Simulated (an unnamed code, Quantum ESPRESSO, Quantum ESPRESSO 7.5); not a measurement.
## Ti2CS2 MXene, 1 layer: response to a perpendicular field

How does Ti2CS2 MXene, 1 layer respond to a gate-like field without added charge?

Main program and level: Quantum ESPRESSO 7.5; plane-wave DFT, RPBE, GBRV ultrasoft pseudopotentials made under PBE (geometry and cross-check by the unnamed code with PAW datasets; geometry under PBE).

## Step 1: Starting point

The cell holds 5 atoms: 2 S, 2 Ti and 1 C. Cell: a = 3.100 Å, b = 3.100 Å, c = 22.908 Å, α = 90.0°, β = 90.0°, γ = 120.0°. It derives from Ti2CS2. Vacuum lies along c.

## Step 2: Geometry from the unnamed code

The geometry comes first, from a plane-wave PAW code, so that the later runs on this slab share one structure.

input.yaml

```yaml
crystal:
  lattice:
    - [3.10024, 0.0, 0.0]
    - [-1.55012, 2.6848865978, 0.0]
    - [0.0, 0.0, 22.9084920166]
  atoms:
    - { symbol: S, position: [0.3333333333, 0.6666666667, 0.3710414458] }
    - { symbol: Ti, position: [0.6666666667, 0.3333333333, 0.4466018057] }
    - { symbol: C, position: [0.0, 0.0, 0.5] }
    - { symbol: Ti, position: [0.3333333333, 0.6666666667, 0.5533981943] }
    - { symbol: S, position: [0.6666666667, 0.3333333333, 0.6289585542] }
kpoints:
  mp_grid: { grid: [12, 12, 1] }
hamiltonian:
  xc: pbe
scf:
  occupations: { method: fermi_dirac, width: 0.05 }
  convergence: { dr2_threshold: 1.0e-08 }
efield:
  axis: 3
  dipole_correction: true
  ramp_position: 0.97
  ramp_width: 0.04
relax:
  f_tol: 0.01
  cell: { fix: [c, alpha, beta] }
output:
  write_potential: true
  write_density: true
  volumetric_format: npy
```

Launch:

```bash
$ dft run input.yaml --threads 4 --pin off --max-ram 8192MiB --backend cpu --events-out ev --progress --plain --runs-dir out
```

Numbers of over 12 decimals in the logs are rounded to 6 here.

What it wrote:

```text
Warning: relax.cell: scf.convergence.dr2_threshold = 1e-8 eV is looser than the 5e-10 eV advised for a relaxation that steers and ends on the stress (1e-10 eV for each atom of the cell: 5). What an SCF threshold leaves in a stress goes as its square root, and in the free energy as the threshold itself, and one threshold admits the most on a small cell: [figures from the program's tests cut] Set scf.convergence.dr2_threshold to 5e-10 eV or tighter. The threshold is an SCF's pass mark: one that does not reach it within its budget of iterations ends unconverged, or closes short of it on a stop that the run arms, and scf.convergence.dr2_threshold's page says what that costs each kind of run
Engine: dft, aarch64-unknown-linux-gnu
Pseudopotentials: kind: paw
Pseudopotential: S, paw, valence charge 6, recommended cutoff 420 eV (normal), S.paw
Pseudopotential: Ti, paw, valence charge 12, recommended cutoff 420 eV (normal), Ti.paw
Pseudopotential: C, paw, valence charge 4, recommended cutoff 420 eV (normal), C.paw
Functional definition: PBE
  parameter kappa = 0.804
  parameter beta = 0.066725
  exchange = pbe_x(kappa = kappa, mu = beta*pi^2/3)
  correlation = pbe_c(beta = beta)
Crystal: 5 atoms, lattice volume = 190.686 Å³
Basis set: ecut = 420 eV, 3713 PW (Γ), exchange–correlation on 48×48×320 points (8 copies of the dense FFT grid, shifted against one another)
Bands: 25, of which v1, the nominal top of the filled ones, is band 20 counted from 1 (19 counted from 0)
Symmetry: 6 space group operations
k-points: 19 of 144 (time reversal used)
Non-local potential: S, projectors of the file, l = 0: 2, l = 1: 2, l = 2: 2
Non-local potential: Ti, projectors of the file, l = 0: 3, l = 1: 2, l = 2: 3, l = 3: 1
Non-local potential: C, projectors of the file, l = 0: 2, l = 1: 2, l = 2: 1
PAW form: soft (Blöchl's): semilocal exchange-correlation on the pseudo side does not see the compensation charge
PAW one-centre angular grid: S, 110 points (default); XC on 64 Gauss nodes
PAW one-centre angular grid: Ti, 590 points (default); XC on 64 Gauss nodes
PAW one-centre angular grid: C, 110 points (default); XC on 64 Gauss nodes
Initial density: superposition of atomic densities (neutral atoms: chi_scale 0, normalization atom), corrected by the library's trained network
Initial wavefunctions: pseudopotential atomic-orbital guess
Functional: x = pbe(κ = 0.804, μ = 0.219515), c = pbe(β = 0.066725)
SCF iter   1: F=—  HF=-7059.337042 eV  |F-HF|=—  |Δ(HF+E_count)|=         —  Δρ=3.65e-3  dr2=6.16e-2  ethr=1.77e-3  p=0.000 e·Å  D=2.13e-4 V/Å  ΔV_dip=-0.00 eV  dr2_dipole=2.30e-6  V_vac-E_F(+/−)=6.01/6.02 eV  ⟨swp⟩=7.2  Hψ=2448  notcnv=0
efield: sawtooth ramp at fractional position 0.9700 (set: `efield.ramp_position`, or a place that a band, a saddle search or an elastic batch's reference lends), width 0.0400; the density the first Hamiltonian is built on has a dipole p = 0.000 e·Å; the dipole correction subtracts the counter field D = 2.13e-4 V/Å, which shifts the + side's vacuum level by -0.00 eV against the − side's; the planar-averaged density in the ramp window peaks in size at 3.2e-5 e/Å³
preconditioner: auto → LDOS  [metal: Δε(μ)=0.078 eV  Ē_g=6.772 eV  σ=0.050 eV  W_gap=0.36  n_scr=14 (ndim 8)  ℏωp=13.2 eV  f_vac=0.591  D(μ)=1.91/eV (n_scr^D=8)  β→1.0]
SCF iter   2: F=—  HF=-7059.335799 eV  |F-HF|=—  |Δ(HF+E_count)|=   1.24e-3  Δρ=3.48e-3  dr2=4.66e-2  ethr=1.54e-4  p=-0.000 e·Å  D=-8.35e-5 V/Å  ΔV_dip=0.00 eV  dr2_dipole=1.02e-6  V_vac-E_F(+/−)=5.78/5.78 eV  ⟨swp⟩=2.8  Hψ=970  notcnv=0  defer=1
SCF iter   3: F=—  HF=-7059.328425 eV  |F-HF|=—  |Δ(HF+E_count)|=   7.37e-3  Δρ=7.40e-4  dr2=2.23e-3  ethr=1.16e-4  p=0.000 e·Å  D=1.09e-5 V/Å  ΔV_dip=-0.00 eV  dr2_dipole=7.73e-11  V_vac-E_F(+/−)=5.92/5.92 eV  ⟨swp⟩=2.1  Hψ=760  notcnv=0  defer=1
SCF iter   4: F=—  HF=-7059.328136 eV  |F-HF|=—  |Δ(HF+E_count)|=   2.89e-4  Δρ=1.29e-4  dr2=5.48e-5  ethr=5.57e-6  p=0.000 e·Å  D=1.06e-5 V/Å  ΔV_dip=-0.00 eV  dr2_dipole=1.09e-9  V_vac-E_F(+/−)=5.89/5.89 eV  ⟨swp⟩=3.0  Hψ=804  notcnv=0  defer=1
SCF iter   5: F=—  HF=-7059.328132 eV  |F-HF|=—  |Δ(HF+E_count)|=   3.82e-6  Δρ=2.97e-5  dr2=1.39e-6  ethr=1.37e-7  p=0.000 e·Å  D=2.50e-6 V/Å  ΔV_dip=-0.00 eV  dr2_dipole=8.67e-10  V_vac-E_F(+/−)=5.89/5.89 eV  ⟨swp⟩=2.4  Hψ=809  notcnv=0  defer=1
SCF iter   6: F=—  HF=-7059.328166 eV  |F-HF|=—  |Δ(HF+E_count)|=   3.39e-5  Δρ=6.87e-6  dr2=8.91e-8  ethr=3.49e-9  p=0.000 e·Å  D=1.60e-6 V/Å  ΔV_dip=-0.00 eV  dr2_dipole=5.69e-11  V_vac-E_F(+/−)=5.89/5.89 eV  ⟨swp⟩=2.8  Hψ=954  notcnv=0  defer=1
SCF iter   7: F=—  HF=-7059.328166 eV  |F-HF|=—  |Δ(HF+E_count)|=   1.29e-7  Δρ=1.96e-6  dr2=1.05e-8  ethr=2.50e-11  p=0.000 e·Å  D=1.84e-6 V/Å  ΔV_dip=-0.00 eV  dr2_dipole=9.45e-14  V_vac-E_F(+/−)=5.89/5.89 eV  ⟨swp⟩=10.3  Hψ=3473  notcnv=0
SCF iter   8: F=-7059.328166 eV  HF=-7059.328166 eV  |F-HF|=8.42e-9  |Δ(HF+E_count)|=   5.26e-9  Δρ=5.22e-7  dr2=3.50e-10  ethr=2.50e-11  p=0.000 e·Å  D=1.90e-6 V/Å  ΔV_dip=-0.00 eV  dr2_dipole=1.37e-13  V_vac-E_F(+/−)=5.89/5.89 eV  ⟨swp⟩=9.7  Hψ=3157  notcnv=0
SCF 1 converged in 8 iterations: F = -7059.328166 eV  dr2 = 3.50e-10
  greatest PAW one-centre occupation: 0.999 electrons in one spin orbital (limit 2), on the Ti atom at site 1 (counted from 0), in its partial waves of l = 0
relax step   1: F+E_penalty+E_count = -7059.32816632 eV  Δ(F+E_penalty+E_count) = +0.000e0 eV  max|allowed force component| = 1.398e0 eV/Å  Δτ_max = 0.0000 Å  P = -0.490 GPa  Ω = 190.686 Å³  fix = [c, alpha, beta]  reactions: c -4.744 GPa  (8 SCF iters, accepted)
Crystal: 5 atoms, lattice volume = 201.267 Å³
Basis set: ecut = 420 eV, 3989 PW (Γ), exchange–correlation on 48×48×320 points (8 copies of the dense FFT grid, shifted against one another)
Initial density: handed on by an earlier stage of this run
Initial wavefunctions: those handed on with the density
iter 1 solved again at ethr=3.40e-4 eV; its pass at ethr=3.10e-3 eV (dr2=1.36e-1 eV) is discarded
SCF iter   1: F=—  HF=-7059.653729 eV  |F-HF|=—  |Δ(HF+E_count)|=         —  Δρ=7.08e-3  dr2=1.37e-1  ethr=3.40e-4  p=0.000 e·Å  D=1.91e-6 V/Å  ΔV_dip=-0.00 eV  dr2_dipole=6.73e-12  V_vac-E_F(+/−)=6.01/6.01 eV  ⟨swp⟩=1.7  Hψ=3704  notcnv=0
[...]
SCF iter   9: F=-7059.646479 eV  HF=-7059.646479 eV  |F-HF|=1.51e-9  |Δ(HF+E_count)|=   7.95e-9  Δρ=5.21e-7  dr2=3.64e-10  ethr=2.50e-11  p=0.000 e·Å  D=1.79e-6 V/Å  ΔV_dip=-0.00 eV  dr2_dipole=4.97e-12  V_vac-E_F(+/−)=6.15/6.15 eV  ⟨swp⟩=9.3  Hψ=3090  notcnv=0
SCF 3 converged in 9 iterations: F = -7059.646479 eV  dr2 = 3.64e-10
relax step   3: F+E_penalty+E_count = -7059.64647863 eV  Δ(F+E_penalty+E_count) = -1.675e-2 eV  max|allowed force component| = 4.818e-1 eV/Å  Δτ_max = 0.0641 Å  P = -0.749 GPa  Ω = 205.654 Å³  energy of the carried Pulay correction = -2.727e-3 eV  fix = [c, alpha, beta]  reactions: c -0.777 GPa  (9 SCF iters, accepted)
[...]
relax step   4: F+E_penalty+E_count = -7059.66566959 eV  Δ(F+E_penalty+E_count) = -1.919e-2 eV  max|allowed force component| = 4.129e-2 eV/Å  Δτ_max = 0.0238 Å  P = -0.013 GPa  Ω = 202.953 Å³  energy of the carried Pulay correction = -2.250e-3 eV  fix = [c, alpha, beta]  reactions: c -0.007 GPa  (8 SCF iters, accepted)
[...]
relax step   5: F+E_penalty+E_count = -7059.66577240 eV  Δ(F+E_penalty+E_count) = -1.028e-4 eV  max|allowed force component| = 5.398e-3 eV/Å  Δτ_max = 0.0016 Å  P = -0.009 GPa  Ω = 202.830 Å³  energy of the carried Pulay correction = -2.228e-3 eV  fix = [c, alpha, beta]  reactions: c -0.017 GPa  (7 SCF iters, accepted)
Initial wavefunctions: pseudopotential atomic-orbital guess (no wavefunctions were taken with the density)
iter 1 solved again at ethr=2.41e-7 eV; its pass at ethr=3.10e-3 eV (dr2=9.64e-5 eV) is discarded
SCF iter   1: F=—  HF=-7059.667717 eV  |F-HF|=—  |Δ(HF+E_count)|=         —  Δρ=1.74e-4  dr2=5.64e-6  ethr=2.41e-7  p=0.000 e·Å  D=2.07e-6 V/Å  ΔV_dip=-0.00 eV  dr2_dipole=9.31e-15  V_vac-E_F(+/−)=6.16/6.16 eV  ⟨swp⟩=4.1  Hψ=3982  notcnv=0
efield: sawtooth ramp at fractional position 0.9700 (set: `efield.ramp_position`, or a place that a band, a saddle search or an elastic batch's reference lends), width 0.0400; the density the first Hamiltonian is built on has a dipole p = 0.000 e·Å; the dipole correction subtracts the counter field D = 2.07e-6 V/Å, which shifts the + side's vacuum level by -0.00 eV against the − side's; the planar-averaged density in the ramp window peaks in size at 4.4e-6 e/Å³
preconditioner: auto → LDOS  [insulator: Δε(μ)=0.205 eV  Ē_g=6.776 eV  σ=0.050 eV  W_gap=0.77  n_scr=14 (ndim 8)  ℏωp=12.8 eV  f_vac=0.611  D(μ)=0.61/eV (n_scr^D=4)  ε∞_Penn≈4.6  β→1.0]
SCF iter   2: F=—  HF=-7059.668778 eV  |F-HF|=—  |Δ(HF+E_count)|=   1.06e-3  Δρ=6.08e-5  dr2=1.14e-5  ethr=1.41e-8  p=0.000 e·Å  D=2.29e-6 V/Å  ΔV_dip=-0.00 eV  dr2_dipole=1.51e-12  V_vac-E_F(+/−)=6.16/6.16 eV  ⟨swp⟩=3.3  Hψ=911  notcnv=0
SCF iter   3: F=—  HF=-7059.668777 eV  |F-HF|=—  |Δ(HF+E_count)|=   1.34e-6  Δρ=3.47e-5  dr2=3.66e-6  ethr=1.41e-8  p=0.000 e·Å  D=1.89e-6 V/Å  ΔV_dip=-0.00 eV  dr2_dipole=1.16e-12  V_vac-E_F(+/−)=6.16/6.16 eV  ⟨swp⟩=2.0  Hψ=667  notcnv=0
SCF iter   4: F=—  HF=-7059.668776 eV  |F-HF|=—  |Δ(HF+E_count)|=   7.78e-7  Δρ=9.25e-6  dr2=5.83e-7  ethr=9.16e-9  p=0.000 e·Å  D=2.10e-6 V/Å  ΔV_dip=-0.00 eV  dr2_dipole=3.07e-13  V_vac-E_F(+/−)=6.16/6.16 eV  ⟨swp⟩=2.0  Hψ=626  notcnv=0
SCF iter   5: F=-7059.668776 eV  HF=-7059.668776 eV  |F-HF|=5.40e-8  |Δ(HF+E_count)|=   1.31e-7  Δρ=1.69e-6  dr2=7.92e-9  ethr=2.50e-11  p=0.000 e·Å  D=2.04e-6 V/Å  ΔV_dip=-0.00 eV  dr2_dipole=4.90e-15  V_vac-E_F(+/−)=6.16/6.16 eV  ⟨swp⟩=10.6  Hψ=3983  notcnv=0
SCF 6 converged in 5 iterations: F = -7059.668776 eV  dr2 = 7.92e-9
relax step   6: F+E_penalty+E_count = -7059.66877615 eV  Δ(F+E_penalty+E_count) = -3.004e-3 eV  max|allowed force component| = 5.361e-3 eV/Å  Δτ_max = 0.0000 Å  P = +0.010 GPa  Ω = 202.830 Å³  fix = [c, alpha, beta]  reactions: c -0.009 GPa  stress off target by 1.93e-2 GPa on what of the cell is left free  SCF on the basis re-selected at this cell (its energy is not comparable with the rows above)  (5 SCF iters)
basis re-selected at this cell: Δ(F+E_penalty+E_count) = -3.004e-3 eV, ΔP = +0.019 GPa vs the last step (what re-selecting the basis moved, of the pressure what is left beyond the Pulay correction that the steps carried, after the strain that the cell walked since its last selection, with what the two solves' SCF thresholds leave and, on support functions, any second-order correction that the steps lacked; it is no m [...]
WARN: The input density's exchange-correlation potential varies sharply where the density is thin. Do not read a vacuum level from v_tot or v_xc, or from such a field of the output density. On a cell that repeats whose density bears no net charge and no dipole along the vacuum's axis use v_es (v_loc + v_h of the components); under efield.dipole_correction with no amplitude use v_es + v_field, which holds any external [...]
SCF converged after 5 iterations
Free energy (F): -7059.668776 eV
Harris-Foulkes:  -7059.668776 eV  (|F-HF|=5.40e-8)
Internal energy: -7059.662907 eV  (E = F + TS)
E sigma→0 (E₀):  -7059.665841 eV
Entropy (-TS):   -0.005869 eV (-1.174 meV/atom)
Fermi energy:    -0.251842 eV
Dipole field:    D = 0.000002 V/Å  (p = 0.000002 e·Å, saw-weighted, corrected)
Work function:   Φ+ = 6.1640 eV   Φ− = 6.1640 eV
Levels:          The Fermi level and band energies are counted from a zero that moves with the ramp; work functions are not
--- Per-component energies (eV) ---
  E_band       = -745.094225
  E_kinetic    = 846.751060
  E_local      = -34487.999195  (includes V_loc(G=0)·N_el)
  E_nonlocal   = 95.056166
  E_hartree    = 16818.280278
  E_xc         = -439.555500
  E_vxc        = -481.486368  (∫ρ·V_xc dr)
  E_paw        = -3392.160065  (= ΣΔE_a)
  E_vpaw       = -353.981692  (= ΣTr[D̂ρ^β])
  E_aug_tail   = 0.000267  (compensation charges beyond the density's cutoff)
  E_efield     = 0.000000  (sawtooth field / dipole correction)
  E_vefield    = -0.000018  (∫n·V_field dr)
  E_ewald      = 13499.964083
  E_smearing   = -0.005869  (= −TS)
  E_closure    = -0.000000  (closes the sum)
  Σ components = -7059.668776   (vs F -7059.668776, Δ=0.00e0)
--- Forces (eV/Å), atoms counted from 1 ---
  atom   1  S     -0.00000000     0.00000000     0.00448526
  atom   2  Ti     0.00000000     0.00000000    -0.00536076
  atom   3  C      0.00000000     0.00000000    -0.00000371
  atom   4  Ti     0.00000000     0.00000000     0.00535691
  atom   5  S      0.00000000    -0.00000000    -0.00447770
  max |Σ_I F_I| component: 3.84e-9 eV/Å
--- Stress (GPa, compression-positive) ---
        0.019327       0.000000      -0.000000
       -0.000000       0.019327      -0.000000
       -0.000000      -0.000000      -0.008988
  P = ⅓ Tr σ = 0.0099 GPa (0.099 kbar)
--- Band table (eV; the first three rows and the last of 19) ---
  k-point 0: bands = [... 16 lower, -1.0017, -0.9355, 0.6194, 0.6194, 0.8471, 0.9170, 0.9170, 1.8141, ... 1 higher]
  k-point 1: bands = [... 16 lower, -1.0194, -0.6496, -0.1371, 0.1382, 0.6826, 1.2508, 1.3409, 1.8535, ... 1 higher]
  k-point 2: bands = [... 16 lower, -1.3935, -1.1143, -0.6957, -0.3421, 0.3643, 1.3936, 1.5669, 2.0389, ... 1 higher]
  k-point 18: bands = [... 16 lower, -2.9947, -2.3652, -2.3137, -2.3137, 1.6953, 1.8768, 1.8768, 2.5926, ... 1 higher]
--- Relaxed structure (5 steps of the walk, 5 accepted, 1 SCFs on fresh bases) ---
  F+E_penalty+E_count = -7059.66877615 eV   max|allowed force component| = 5.361e-3 eV/Å   (the final SCF, on the basis selected at the relaxed cell)
  cell:  # Å, volume = 202.8304 Å³
    - [3.197444, 3.597276647605853e-18, 0]
    - [-1.598722, 2.769068, 0]
    - [0, 0, 22.9084920166]
  atoms:
    - { symbol: S, position: [0.333333, 0.666667, 0.379583] }
    - { symbol: Ti, position: [0.666667, 0.333333, 0.446925] }
    - { symbol: C, position: [0, 0, 0.500000] }
    - { symbol: Ti, position: [0.333333, 0.666667, 0.553076] }
    - { symbol: S, position: [0.666667, 0.333333, 0.620417] }
```

Run time: 12 s. Hardware: 4 threads of Arm Neoverse V2, shared host; peak memory 0.52 GiB.

Relaxation path:

```tsv
step	energy less that of the first step (eV)	largest force component (eV/Å)	pressure (GPa)	volume (Å³)
1	0.0000	1.3977	-0.49	190.69
2	-0.3016	0.9223	0.45	201.27
3	-0.3183	0.4818	-0.75	205.65
4	-0.3375	0.0413	-0.01	202.95
5	-0.3376	0.0054	-0.01	202.83
6*	-0.3406	0.0054	0.01	202.83
```

Relaxation steps marked * repeat the geometry before them on a plane-wave basis chosen anew for their cell, so energy and pressure can jump there.

Forces are held to the 6 operations that the run works with; a distortion that breaks them can't arise in this run.

```tsv
cell as run	before	after	change
a (Å)	3.100	3.197	+3.1 %
b (Å)	3.100	3.197	+3.1 %
```

The atoms that moved most (Å, along periodic axes as changes of fractional coordinates times the final cell, across vacuum about the mean position):

```tsv
atom	dx	dy	dz	length
S5	0.000	0.000	-0.196	0.196
S1	0.000	0.000	0.196	0.196
Ti2	0.000	0.000	0.007	0.007
Ti4	0.000	0.000	-0.007	0.007
```

The relaxed structure:

```xyz
5
Lattice="3.1974 0.0000 0.0000 -1.5987 2.7691 0.0000 0.0000 0.0000 22.9085" Properties=species:S:1:pos:R:3
S     0.0000    1.8460    8.6957
Ti    1.5987    0.9230   10.2384
C     0.0000    0.0000   11.4542
Ti    0.0000    1.8460   12.6701
S     1.5987    0.9230   14.2128
```

Numbers from this step:

* free energy: -7059.6688 eV
* energy at zero smearing: -7059.6658 eV
* smearing term TS: 0.005869 eV
* Fermi energy: -0.2518 eV
* symmetry operations: 6
* work function of the upper face: 6.164 eV
* work function of the lower face: 6.164 eV
* dipole along the normal: 2.18e-6 e·Å

(Continued in part 2 of 6.)

[Logs are printed without paths, hosts, clocks, repeated set-up lines and the standing remarks that a program may print on its own settings, such as how far it seeks lower states.]

[Hosts, paths, dates, database ids (printed as entryN), source tags and the programs' standing remarks are cut or masked in the printed files.]

[Maps of the electrostatic potential energy from the unnamed code leave out the sawtooth potential of an applied field or a dipole correction, so their vacuum need not be flat; planar profiles and work functions include it.]
